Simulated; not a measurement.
# Linear and quadratic Stark shift of the band gap in a hypothetical 1T-SiSSe monolayer

## Problem

A 1T-SiSSe monolayer has a plane of silicon between a plane of sulphur and a plane of selenium. The compound is hypothetical: its cell was built on a known structure type and relaxed. Because its two faces differ, a field along the normal can shift the gap in proportion to the field, and a device designer would ask how far a gate could tune it.

The computed gap is 0.5235 eV at a field of −0.30 V/Å, 0.5345 eV at −0.10 V/Å and 0.5452 eV at 0.10 V/Å. Fields are those in the vacuum outside the layer, and the atoms are held at their zero-field places.

| quantity | symbol | value | unit | origin |
| --- | --- | --- | --- | --- |
| gap without field | E_0 | 0.5399 | eV | computed [1] |
| withheld field, as in the vacuum outside | F^* | 0.5 | V/Å | setting of the series |
| distance between the outermost atomic planes | t | 2.736 | Å | computed [1] |

[1] Computed: unnamed code, plane-wave DFT, LDA, built-in PAW.

1. Derive the gap as a function of field to second order.
2. Find the linear and quadratic coefficients, and judge how well the three gaps fix them.
3. What do the coefficients say of the band-edge states, and how strongly does a gate tune the gap?
4. Predict the gap at the withheld field, with and without the quadratic term, and compare it with the full calculation.

## Two orders of perturbation

A field F along z adds eFz to an electron's energy. The induced charge changes this potential inside the layer, so the one-electron Hamiltonian is

H = H₀ + eF g(r) + F² h(r) + …

Here g is the screened counterpart of z, and h is the part of the induced potential that is quadratic in the field. Let H₀ψₙ = Eₙψₙ, and expand the state and its energy in powers of F. The terms of first order give

(H₀ − Eₙ)ψₙ⁽¹⁾ + (e g − Eₙ⁽¹⁾)ψₙ = 0

Multiplying by ψₙ\* and integrating removes the first term. Multiplying by ψₘ\* instead gives the admixture of another state:

Eₙ⁽¹⁾ = e⟨n|g|n⟩

ψₙ⁽¹⁾ = Σₘ≠ₙ ψₘ e⟨m|g|n⟩/(Eₙ − Eₘ)

The terms of second order, multiplied by ψₙ\* and integrated, give

Eₙ⁽²⁾ = ⟨n|h|n⟩ + e² Σₘ≠ₙ |⟨m|g|n⟩|²/(Eₙ − Eₘ)

Only states of the same in-plane wave vector mix. If an edge is a degenerate pair, a field along the threefold axis shifts both members alike, and m runs over the states outside the pair.

The next approximation treats the screening as uniform, g = z/ε_eff plus a constant. The constant cancels between the conduction edge c and the valence edge v. With zₙ = ∫ z|ψₙ|² d³r,

E_g = E₀ + aF + bF²

a = e(z_c − z_v)/ε_eff

b = E_c⁽²⁾ − E_v⁽²⁾

A mirror plane parallel to the layer, or an inversion centre, would make the gap the same for F and −F, and a would vanish. Dividing the shift by F gives a straight line:

Y = (E_g − E₀)/F = a + bF

## The line through three fields

For the first field, Y = (0.5235 − 0.5399)/(−0.30) = 0.055 e Å. The other rows follow in the same way. In the table, u and w are F and Y less their means.

Fitted rows; u = F less its mean, w = Y less its mean; the sums of the last two columns are S_xx and S_xy (computed: unnamed code, plane-wave DFT, LDA, built-in PAW):

| E_g (eV) | F (V/Å) | Y (e Å) | u | w | u² | u·w |
| --- | --- | --- | --- | --- | --- | --- |
| 0.5235 | −0.30 | 0.055 | −0.200 | 0.0010 | 0.040000 | −0.00020000 |
| 0.5345 | −0.10 | 0.054 | 0.000 | 0.0000 | 0.000000 | 0.00000000 |
| 0.5452 | 0.10 | 0.053 | 0.200 | −0.0010 | 0.040000 | −0.00020000 |
| sum | −0.30 | 0.162 |  |  | 0.080000 | −0.00040000 |
| mean | −0.100 | 0.0540 |  |  |  |  |

Least squares makes Σ(Y − a − bF)² smallest. Setting its derivative with respect to a to zero gives a = Ȳ − bF̄. Putting this into the derivative with respect to b gives Σu(w − bu) = 0, hence

b = S_xy/S_xx = (−4.0000×10⁻⁴)/0.080000 = −0.00500 e Å²/V

a = Ȳ − bF̄ = 0.0540 − (−0.00500) × (−0.100) = 0.0535 e Å

Residuals of the line, Y less (intercept + slope × F) (arithmetic):

| F | Y | line | residual |
| --- | --- | --- | --- |
| −0.30 | 0.055 | 0.0550 | 0.0000 |
| −0.10 | 0.054 | 0.0540 | 0.0000 |
| 0.10 | 0.053 | 0.0530 | 0.0000 |

The residuals vanish to the printed digits, so they can't supply a scatter. In their place stands the root-mean-square rounding error of Y, its last step of 0.001 e Å divided by √12, which to one figure gives

s = 3.0×10⁻⁴ e Å

This is a lower estimate. The gaps are printed to 0.1 meV, and an error of that size in a shift moves Y by 0.001 e Å at ±0.10 V/Å. Such an error in the last row would change b by half its value, but a by only about one per cent. The linear coefficient is well fixed; the quadratic one is known in order of magnitude, with a probable sign.

## Where the edge states sit

In units of e Å, a is numerically a length in Å, the separation of the two centres divided by ε_eff. As a share of the distance between the outermost atomic planes it is

|a|/t = 0.0535/2.736 = 0.020

Either the centres lie close together or the screening is strong. If the two edges sat on opposite outer planes, ε_eff would have to be about 50. With the atoms held still only the electrons screen, and for a layer of this kind they should give a factor of a few, perhaps ten. The centres are therefore probably a few tenths of an ångström apart. This doesn't place both states on silicon, since a state spread over both outer planes also has its centre near the middle. The positive sign puts the conduction state's centre further along +z.

A negative b is expected when higher conduction states push the conduction edge down and deeper valence states push the valence edge up. Mixing of either edge with states across the gap works the other way and widens it. The term in h can have either sign, so this reading of b remains a conjecture.

With 1 V/nm = 0.1 V/Å, the tuning at small field is

dE_g/dF = 0.0535 × 0.1 × 10³ = 5.35 meV per V/nm

Even a field of 1 V/nm thus shifts the gap by well below the thermal energy at room temperature, so with fixed atoms the layer is a poor candidate for a gate-tuned gap.

## The gap at the withheld field

With both terms, at F\* = 0.5 V/Å,

E\* = 0.5399 + 0.5000 × (0.0535 + (−0.00500) × 0.5000) = 0.565 eV

With the linear term alone,

E\*_lin = 0.5399 + 0.0535 × 0.5000 = 0.567 eV

The field lies well outside the fitted range. The predicted Y is Ȳ + b(F\* − F̄). For independent errors of size s, the variance of Ȳ is s²/n and that of b is s²/S_xx; the two are uncorrelated because Σu = 0. Adding s² for the new row itself gives

σ_pred = s √(1 + 1/n + (F\* − F̄)²/S_xx)

σ_pred = 3.0×10⁻⁴ × √(1 + 1/3 + 0.6000²/0.080000) = 7.2×10⁻⁴ e Å

Multiplied by F\*, this is roughly 0.4 meV in the gap. It is a yardstick rather than a probability, and it inherits the low estimate of s.

| quantity | estimate | reference | unit | estimate less reference |
| --- | --- | --- | --- | --- |
| gap at 0.5 V/Å, two terms | 0.565 | 0.566 (a) | eV | −0.0010 |
| the same, linear term alone | 0.567 | 0.566 (a) | eV | +0.0010 |

(a) Full calculation of the withheld field, by the program, plane-wave DFT, LDA, built-in PAW.

## What the agreement says of this layer

The reference is a full LDA calculation at the withheld field, at the same level as the fitted gaps. Both estimates differ from it by only one unit in the last printed digit, a step too coarse to test the yardstick of roughly 0.4 meV. Most of the gap is E₀, which was put in; what is tested is the shift of about 0.026 eV. That shift bears out the linear coefficient, but the reference, as printed, lies between the two estimates and can't establish the curvature. The gaps that the same calculations give on their k mesh, taken to more digits, do settle its sign: b is negative, roughly −0.004 e Å²/V.

The hit supports a simple picture: up to 0.5 V/Å the same two edge states, or states with nearly the same centres, bound the gap, and their weak relative shift persists. At much stronger fields another band, or a state drawn out into the vacuum, can become an edge, and the expansion then fails.

The agreement doesn't validate the absolute gap, which LDA usually understates substantially. Nor does it cover atoms free to move. In a polar layer their displacements begin in proportion to the field and can add a linear term of their own. Because the electronic term is so small, that addition could change the tuning markedly.

Measured cost of this study's runs, whether or not they are used above (LDA, SiSeS, 3 atoms, cutoff 420 eV), all on 2 threads of Intel Xeon Platinum 8488C (Sapphire Rapids), shared host:

| run | k-mesh | runs | wall time |
| --- | --- | --- | --- |
| SCF, bands and DOS | 18×18×1 | 2 | 18 to 19 s each |
| SCF and bands | 18×18×1 | 3 | 8.4 to 11 s each |
| relaxation of atoms | 12×12×1 | 2 | 6.4 to 8.1 s each |
